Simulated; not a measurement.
# HfS2 monolayer (1T): modes against uniaxial strain along a, the zigzag direction, with the width clamped, part 2 of 3

Aim: how do the optical modes of HfS2 monolayer (1T) shift and split under this strain?

DFT PBE, scalar-relativistic, plane waves, PAW; PAW set soft_1.

So far: The starting structure; Relaxation.

## Step 3: Tight relaxation

Phonons need small forces and stress, so the relaxation is finished with tight tolerances on 9×9×1 k points.

Input file input.yaml:

```yaml
crystal:
  lattice:
    - [3.6523977563, 0.0, 0.0]
    - [-1.8261988781, 3.1630692417, 0.0]
    - [0.0, 0.0, 29.504]
  atoms:
    - { symbol: Hf, position: [0.0, 0.0, 0.3389370933] }
    - { symbol: S, position: [0.3333333333, 0.6666666667, 0.3879551057] }
    - { symbol: S, position: [0.6666666667, 0.3333333333, 0.2899190809] }
  periodic: [true, true, false]
kpoints:
  mp_grid: { grid: [9, 9, 1] }
hamiltonian:
  xc: pbe
  pseudopotentials: { kind: paw, paw: { folder: soft_1 } }
scf:
  occupations: { method: fixed }
output:
  forces: true
  stress: true
  eigenvalues: true
  write_density: true
  write_potential: true
  elf: true
  volumetric_format: npy
relax:
  adjacent_minimum: "off"
  f_tol: 0.001
  max_steps: 60
  cell: { stress_2d_tol: 0.002 }
```

Command:

```
dft run input.yaml --threads 4 --pin off --max-ram 16384MiB --backend cpu --events-out ev --progress --plain --runs-dir out
```

Numbers of over 12 decimals in the logs are rounded to 6 here.

Log:

```text
[...]
Crystal: 3 atoms, lattice volume = 340.853 Å³
Basis set: ecut = 420 eV, 6555 PW (Γ), exchange–correlation on 50×50×400 points (8 copies of the dense FFT grid, shifted against one another)
Bands: 23, of which v1, the nominal top of the filled ones, is band 19 counted from 1 (18 counted from 0)
Symmetry: 12 space group operations
[...]
k-points: 12 of 81
[...]
--- Relaxed structure (2 steps of the walk, 2 accepted, 1 SCFs on fresh bases) ---
[...]
cell:  # Å, volume = 340.7658 Å³
    - [3.651928, -2.8863842882974506e-11, 0]
    - [-1.825964, 3.162663, 0]
    - [0, 0, 29.504]
  atoms:
    - { symbol: Hf, position: [0, 0, 0.3389370933] }
    - { symbol: S, position: [0.333333, 0.666667, 0.387958] }
    - { symbol: S, position: [0.666667, 0.333333, 0.289916] }
[key lines of the parts left out:]
SCF converged after 10 iterations
Free energy (F): -17531.048047 eV
Fermi energy:    -6.405317 eV
P = ½ c Tr σ = 0.0007 N/m
```

Run time: 6 s. Hardware: 4 threads of Arm Neoverse V2, shared host; peak memory 0.66 GiB.

Little changed from the start: no atom moved by 0.005 Å and no cell edge by 0.1 %.

Numbers from this step:

- gap on the k-mesh: 1.326 eV
- area per atom: 3.85 Å²

Electrostatic potential energy in the ac plane at fractional y = 0.000, with atoms of Hf within 0.2 Å of it. With pseudopotentials it is smooth inside the atoms' cores, unlike the true potential.

Ten even steps from '0' (-20 eV) to '9' (0 eV), each cell a mean:
```
99999999999999
99999999999999
99999999999999
99999999999999
99999999999999
99999999999999
99999999999999
99999999999999
99999999999999
99999999999999
99999999999999
99999999999999
99999999999999
99999999999999
66777776777776
00003677752000
11235677765321
99998888889999
99999999999999
99999999999999
99999999999999
99999999999999
99999999999999
99999999999999
```
Columns run along a (3.7 Å; values clipped at the 3rd and 97th percentile), rows up along c (29.5 Å). Atoms in or near the plane, at fractional coordinates: Hf at (0.00, 0.34).

ELF in the ac plane at fractional y = 0.000, with atoms of Hf within 0.2 Å of it. It is the smooth field of the valence electrons, not physical close to the nuclei.

Ten even steps from '0' (0.00) to '9' (0.77), each cell a mean:
```
00000000000000
00000000000000
00000000000000
00000000000000
00000000000000
00000000000000
00000000000000
00000000000000
00000000000000
00000000000000
00000000000000
00000000000000
00000000000000
00012455432000
01147999987310
99842345422589
55434688764345
00136889875310
00000122110000
00000000000000
00000000000000
00000000000000
00000000000000
00000000000000
```
Columns run along a (3.7 Å), rows up along c (29.5 Å). Atoms in or near the plane, at fractional coordinates: Hf at (0.00, 0.34).

Valence density in the ac plane at fractional y = 0.000, with atoms of Hf within 0.2 Å of it. It is the smooth field of the valence electrons, not physical close to the nuclei.

Ten steps, logarithmic in the rise over the least value, from '_' (0 e/Å³) to '@' (26 e/Å³), each cell a mean:
```
____________________________
____________________________
____________________________
____________________________
____________________________
____________________________
____________________________
____________________________
____________________________
____________________________
____________________________
____________________________
____________________________
____________________________
________..............______
@@%%**--............::==##@@
**++--::..............::==**
__________........__________
____________________________
____________________________
____________________________
____________________________
____________________________
____________________________
```
Columns run along a (3.7 Å), rows up along c (29.5 Å). Atoms in or near the plane, at fractional coordinates: Hf at (0.00, 0.34).

The largest force component left is 0.43 meV/Å, within the tolerances set.

## Step 4: Modes at rest

The force constants come from the linear response of the density to a displacement.

The modes at rest are the reference of the series.

input.yaml, the sections that differ from step 3:

```yaml
crystal:
  lattice:
    - [3.6519282786, 0.0, 0.0]
    - [-1.8259641393, 3.1626626621, 0.0]
    - [0.0, 0.0, 29.504]
  atoms:
    - { symbol: Hf, position: [0.0, 0.0, 0.3389370933] }
    - { symbol: S, position: [0.3333333333, 0.6666666667, 0.3879577897] }
    - { symbol: S, position: [0.6666666667, 0.3333333333, 0.2899163969] }
  periodic: [true, true, false]
output:
  eigenvalues: true
phonons:
  method: dfpt
# kpoints, hamiltonian, scf: as in step 3
# relax: removed
```

Log:

```text
Warning: crystal.symmetry: narrowed to the stabiliser of the run's FFT grids — unitary ops 12 → 6. A phonons.method: dfpt run fills in the rows of the dynamical matrix that it does not solve by its symmetry operations, which is exact only for operations that map its FFT grids onto themselves: filled in by any other, the frequencies could depend on the order in which like atoms are typed, or, by more than the grids' own error, on where the crystal sits among the grids' points. Excluded: 6 operations. The run can therefore solve more perturbations, solve them on more k-points, or both, and cost more. [rest of the remark cut]
[...]
Crystal: 3 atoms, lattice volume = 340.766 Å³
Basis set: ecut = 420 eV, 6543 PW (Γ), exchange–correlation on 50×50×400 points (8 copies of the dense FFT grid, shifted against one another)
Bands: 23, of which v1, the nominal top of the filled ones, is band 19 counted from 1 (18 counted from 0)
Symmetry: 12 space group operations
k-points: 25 of 81 (irreducible under 2 space group operations, time reversal used)
[...]
SCF iter   1: F=—  HF=-17531.973041 eV  |F-HF|=—  |Δ(HF+E_count)|=         —  Δρ=2.37e-2  dr2=3.15e0  ethr=3.10e-3  ⟨swp⟩=7.7  Hψ=3411  notcnv=0  defer=42
[...]
SCF iter  11: F=-17531.048047 eV  HF=-17531.048047 eV  |F-HF|=6.18e-11  |Δ(HF+E_count)|=  1.93e-10  Δρ=1.17e-7  dr2=4.40e-11  ethr=1.00e-12  ⟨swp⟩=20.6  Hψ=7338  notcnv=0
SCF 1 converged in 11 iterations: F = -17531.048047 eV  dr2 = 4.40e-11
[...]
DFPT response loops at Γ: preconditioner auto → none (the input reference at scf.mixing.eps_inf says where Resta's filter doesn't serve); β = 0.50; Broyden in place of MSR1
SCF converged after 11 iterations
Free energy (F): -17531.048047 eV
[...]
Internal energy: -17531.048047 eV  (E = F + TS)
E sigma→0 (E₀):  -17531.048047 eV
Fermi energy:    -6.405305 eV
[...]
--- Band table (eV; the first three rows and the last of 25) ---
  k-point 0: bands = [... 15 lower, -9.0040, -7.2329, -6.4053, -6.4053, -4.3328, -4.3328, -3.5881, -1.0928]
  k-point 1: bands = [... 15 lower, -8.9320, -7.2155, -6.9805, -6.7212, -4.3315, -3.9292, -3.3196, -1.3217]
  k-point 2: bands = [... 15 lower, -8.7857, -8.5032, -7.1988, -6.8468, -4.6210, -3.2351, -2.8326, -1.4897]
  k-point 24: bands = [... 15 lower, -8.9064, -8.5999, -8.3744, -7.3399, -3.8417, -3.4540, -2.2554, -1.2421]
--- Phonons (Γ-DFPT): 6 representative perturbations + reference, on 25 of 81 k-points (Σ response iterations 26) ---
  ASR residual: 1.553e-4 → 0.000e0 eV/Å²; symmetrization residual: 1.437e-5 eV/Å²
  The last average, over the group as it would stand without the narrowing to the FFT grids, took up to 8.978e-7 eV/Å² of the zone centre's force constants
  ASR residual per site (eV/Å²): 8.87e-5 1.51e-4 1.55e-4
  Γ frequencies (cm⁻¹): 0.00 0.00 0.00 141.36 141.36 250.03 250.03 313.17 314.17
  non-analytic LO–TO correction: not included (Born effective charges unavailable; polar crystals: no LO–TO splitting at Γ)
```

Run time: 35 s. Hardware: 4 threads; peak memory 1.1 GiB; 2.2 min of CPU time.

This step gave:

- sum-rule residual before enforcement: 1.55e-4 eV/Å²
- point group: -3m
- highest optical mode at the zone centre (no LO-TO term): 314.2 cm⁻¹
- lowest optical zone-centre mode: 141.4 cm⁻¹

Without the LO-TO term. Patterns of degenerate modes are one choice out of their space. The modes at Γ (shares of kinetic energy by element, %):

```
mode  frequency (cm⁻¹)  symmetry  Hf %  S %
   1               0.0  acoustic    74   26
   2               0.0  acoustic    74   26
   3               0.0  acoustic    74   26
   4             141.4        Eu    26   74
   5             141.4        Eu    26   74
   6             250.0        Eg     0  100
   7             250.0        Eg     0  100
   8             313.2       A2u    26   74
   9             314.2       A1g     0  100
```

Displacements in mode 4 (141.4 cm⁻¹), the largest set to 1:
```
Hf1  0.00 -0.36  0.00
S2   0.00  1.00  0.00
S3   0.00  1.00  0.00
```

Displacements in mode 9 (314.2 cm⁻¹), the largest set to 1:
```
Hf1  0.00  0.00  0.00
S2   0.00  0.00 -1.00
S3   0.00  0.00  1.00
```

Before it was imposed, the acoustic sum rule was missed by 1.6e-4 eV/Å². Small misses are needed for a sound result but don't prove that mesh and cutoff are converged. The lowest optical mode is real, 141 cm⁻¹.

## Step 5: A member of the series: uniaxial strain of +5 % along a, the zigzag direction, with the width clamped

The cell takes a uniaxial strain of +5 % along a, the zigzag direction, with the width clamped. The cell is held, and the atoms relax in it.

Input file input.yaml:

```yaml
crystal:
  lattice:
    - [3.8345246926, 0.0, 0.0]
    - [-1.9172623463, 3.1626626621, 0.0]
    - [0.0, 0.0, 29.504]
  atoms:
    - { symbol: Hf, position: [0.0, 0.0, 0.3389370933] }
    - { symbol: S, position: [0.3359522449, 0.6719044897, 0.3868259685] }
    - { symbol: S, position: [0.6640477551, 0.3280955103, 0.2910482181] }
  periodic: [true, true, false]
kpoints:
  mp_grid: { grid: [9, 9, 1] }
hamiltonian:
  xc: pbe
  pseudopotentials: { kind: paw, paw: { folder: soft_1 } }
scf:
  occupations: { method: gaussian, width: 0.02 }
output:
  forces: true
  stress: true
  eigenvalues: true
relax:
  adjacent_minimum: "off"
  f_tol: 0.001
  max_steps: 60
```

Log:

```text
[...]
--- Relaxed structure (4 steps of the walk, 3 accepted, 0 SCFs on fresh bases) ---
  F+E_penalty+E_count = -17530.98258012 eV   max|allowed force component| = 2.642e-4 eV/Å
  cell:  # Å, volume = 357.8041 Å³
    - [3.8345246926, 0.0, 0.0]
    - [-1.9172623463, 3.1626626621, 0.0]
    - [0.0, 0.0, 29.504]
  atoms:
    - { symbol: Hf, position: [0, 0, 0.3389370933] }
    - { symbol: S, position: [0.336537, 0.673073, 0.386540] }
    - { symbol: S, position: [0.663463, 0.326927, 0.291334] }
[key lines of the parts left out:]
SCF converged after 5 iterations
Free energy (F): -17530.982580 eV
Fermi energy:    -5.712271 eV
P = ½ c Tr σ = -2.0710 N/m
```

Run time: 13 s. Hardware: 4 threads; peak memory 0.68 GiB; 50 s of CPU time.

The steps of the relaxation:

```
step  energy less that of the first step (eV)  largest force component (eV/Å)
   1                                   0.0000                          0.0874
   2                                   0.0006                          0.1220
   3                                  -0.0008                          0.0024
   4                                  -0.0008                          0.0003
```

Relaxation step 2 was tried and not accepted.

The run keeps the 4 symmetry operations that it works with, so distortions that break them were not tested.

Final coordinates:

```
Hf S
1.0
     3.83452    0.00000    0.00000
    -1.91726    3.16266    0.00000
     0.00000    0.00000   29.50400
Hf S
1 2
Direct
  0.00000 0.00000 0.33894
  0.33654 0.67307 0.38654
  0.66346 0.32693 0.29133
```

This step gave:

| Quantity | Value |
| --- | --- |
| gap on the k-mesh | 1.462 eV |
| area per atom | 4.042 Å² |

The largest force component left is 0.26 meV/Å.

## Step 6: Zone-centre modes of the member: uniaxial strain of +5 % along a, the zigzag direction, with the width clamped

The zone-centre modes follow for uniaxial strain of +5 % along a, the zigzag direction, with the width clamped.

input.yaml, the sections that differ from step 5:

```yaml
crystal:
  lattice:
    - [3.8345246926, 0.0, 0.0]
    - [-1.9172623463, 3.1626626621, 0.0]
    - [0.0, 0.0, 29.504]
  atoms:
    - { symbol: Hf, position: [0.0, 0.0, 0.3389370933] }
    - { symbol: S, position: [0.3365365777, 0.6730731553, 0.3865401822] }
    - { symbol: S, position: [0.6634634223, 0.3269268447, 0.2913340044] }
  periodic: [true, true, false]
scf:
  occupations: { method: fixed }
output:
  eigenvalues: true
phonons:
  method: dfpt
# kpoints, hamiltonian: as in step 5
# relax: removed
```

Log:

```text
[...]
Crystal: 3 atoms, lattice volume = 357.804 Å³
Basis set: ecut = 420 eV, 6987 PW (Γ), exchange–correlation on 54×54×400 points (8 copies of the dense FFT grid, shifted against one another)
Bands: 23, of which v1, the nominal top of the filled ones, is band 19 counted from 1 (18 counted from 0)
Symmetry: 4 space group operations
k-points: 25 of 81 (irreducible under 2 space group operations, time reversal used)
[...]
SCF iter   1: F=—  HF=-17532.002793 eV  |F-HF|=—  |Δ(HF+E_count)|=         —  Δρ=2.38e-2  dr2=3.53e0  ethr=3.10e-3  ⟨swp⟩=7.2  Hψ=3185  notcnv=0  defer=43
[...]
SCF iter  11: F=-17530.982580 eV  HF=-17530.982580 eV  |F-HF|=7.64e-11  |Δ(HF+E_count)|=   2.54e-9  Δρ=1.21e-7  dr2=6.16e-11  ethr=1.00e-12  ⟨swp⟩=20.9  Hψ=7409  notcnv=0
SCF 1 converged in 11 iterations: F = -17530.982580 eV  dr2 = 6.16e-11
[...]
SCF converged after 11 iterations
Free energy (F): -17530.982580 eV
[...]
Internal energy: -17530.982580 eV  (E = F + TS)
E sigma→0 (E₀):  -17530.982580 eV
Fermi energy:    -6.443073 eV
[...]
--- Band table (eV; the first three rows and the last of 25) ---
  k-point 0: bands = [... 15 lower, -9.0386, -7.1331, -6.6828, -6.4431, -4.6285, -4.2996, -3.6139, -1.1837]
  k-point 1: bands = [... 15 lower, -9.2106, -7.1888, -7.0125, -6.8846, -4.3451, -4.2161, -3.3495, -1.3537]
  k-point 2: bands = [... 15 lower, -9.0526, -8.4026, -7.5217, -6.7316, -4.5806, -3.5095, -2.9470, -1.5443]
  k-point 24: bands = [... 15 lower, -8.9768, -8.6241, -8.2235, -7.2348, -3.8873, -3.3863, -2.9416, -1.2695]
[...]
ASR residual: 1.034e-4 → 0.000e0 eV/Å²; symmetrization residual: 4.619e-6 eV/Å²
[...]
ASR residual per site (eV/Å²): 5.97e-5 8.64e-5 1.03e-4
  Γ frequencies (cm⁻¹): 0.00 0.00 0.00 119.25 138.85 242.11 251.73 297.20 301.21
[...]
```

Wall time 66 s (4 threads); peak memory 1.2 GiB; 4 min of CPU time.

This step gave:

| Item | Value |
| --- | --- |
| sum-rule residual before enforcement | 1.03e-4 eV/Å² |
| point group | 2/m |
| highest optical mode at the zone centre (no LO-TO term) | 301.2 cm⁻¹ |
| lowest optical zone-centre mode | 119.2 cm⁻¹ |

Without the LO-TO term. Patterns of degenerate modes are one choice out of their space. The modes at Γ (shares of kinetic energy by element, %):

```
mode  frequency (cm⁻¹)  symmetry  Hf %  S %
   1               0.0  acoustic    74   26
   2               0.0  acoustic    74   26
   3               0.0  acoustic    74   26
   4             119.2        Au    26   74
   5             138.8        Bu    26   74
   6             242.1        Bg     0  100
   7             251.7        Ag     0  100
   8             297.2        Bu    26   74
   9             301.2        Ag     0  100
```

The lowest optical mode is real, 119 cm⁻¹, and the highest lies at 301.2 cm⁻¹.

For the highest optical mode at the zone centre (no LO-TO term), step 4 gave 314 cm⁻¹; this run, with strain 5 %, gives 301 cm⁻¹ (-4 %).

## Step 7: Relaxation of a member: uniaxial strain of -3 % along a, the zigzag direction, with the width clamped

The cell takes a uniaxial strain of -3 % along a, the zigzag direction, with the width clamped. The cell is held, and the atoms relax in it.

Input file input.yaml:

```yaml
crystal:
  lattice:
    - [3.5423704302, 0.0, 0.0]
    - [-1.7711852151, 3.1626626621, 0.0]
    - [0.0, 0.0, 29.504]
  atoms:
    - { symbol: Hf, position: [0.0, 0.0, 0.3389370933] }
    - { symbol: S, position: [0.3318613708, 0.6637227417, 0.3885170792] }
    - { symbol: S, position: [0.6681386292, 0.3362772583, 0.2893571074] }
  periodic: [true, true, false]
kpoints:
  mp_grid: { grid: [9, 9, 1] }
hamiltonian:
  xc: pbe
  pseudopotentials: { kind: paw, paw: { folder: soft_1 } }
scf:
  occupations: { method: gaussian, width: 0.02 }
output:
  forces: true
  stress: true
  eigenvalues: true
relax:
  adjacent_minimum: "off"
  f_tol: 0.001
  max_steps: 60
```

Log:

```text
[...]
Crystal: 3 atoms, lattice volume = 330.543 Å³
Basis set: ecut = 420 eV, 6393 PW (Γ), exchange–correlation on 48×50×400 points (8 copies of the dense FFT grid, shifted against one another)
Bands: 23, of which v1, the nominal top of the filled ones, is band 19 counted from 1 (18 counted from 0)
Symmetry: 4 space group operations
[...]
--- Relaxed structure (5 steps of the walk, 5 accepted, 0 SCFs on fresh bases) ---
  F+E_penalty+E_count = -17531.02056717 eV   max|allowed force component| = 1.155e-5 eV/Å
  cell:  # Å, volume = 330.5428 Å³
    - [3.5423704302, 0.0, 0.0]
    - [-1.7711852151, 3.1626626621, 0.0]
    - [0.0, 0.0, 29.504]
  atoms:
    - { symbol: Hf, position: [0, 0, 0.338937] }
    - { symbol: S, position: [0.331091, 0.662182, 0.388793] }
    - { symbol: S, position: [0.668909, 0.337818, 0.289081] }
[key lines of the parts left out:]
SCF converged after 5 iterations
Free energy (F): -17531.020567 eV
Fermi energy:    -5.683180 eV
P = ½ c Tr σ = 1.5346 N/m
```

The job ended after 16 s (4 threads; peak memory 0.66 GiB).

The steps of the relaxation:

```
step  energy less that of the first step (eV)  largest force component (eV/Å)
   1                                   0.0000                          0.1019
   2                                  -0.0001                          0.1069
   3                                  -0.0010                          0.0054
   4                                  -0.0010                          0.0010
   5                                  -0.0010                          0.0000
```

Forces are held to the 4 operations that the run works with; a distortion that breaks them can't arise in this run.

Final coordinates:

```xyz
3
Lattice="3.5424 0.0000 0.0000 -1.7712 3.1627 0.0000 0.0000 0.0000 29.5040" Properties=species:S:1:pos:R:3
Hf    0.0000    0.0000   10.0000
S     0.0000    2.0943   11.4709
S     1.7712    1.0684    8.5291
```

This step gave:

* gap on the k-mesh: 1.016 eV
* area per atom: 3.734 Å²

The largest force component left is 0.012 meV/Å.

(Continued in part 3 of 3.)

[Logs are printed without paths, hosts, clocks, repeated set-up lines and the standing remarks that a program may print on its own settings, such as how far it seeks lower states.]

[Hosts, paths, dates, database ids (printed as entryN), source tags and the programs' standing remarks are cut or masked in the printed files.]
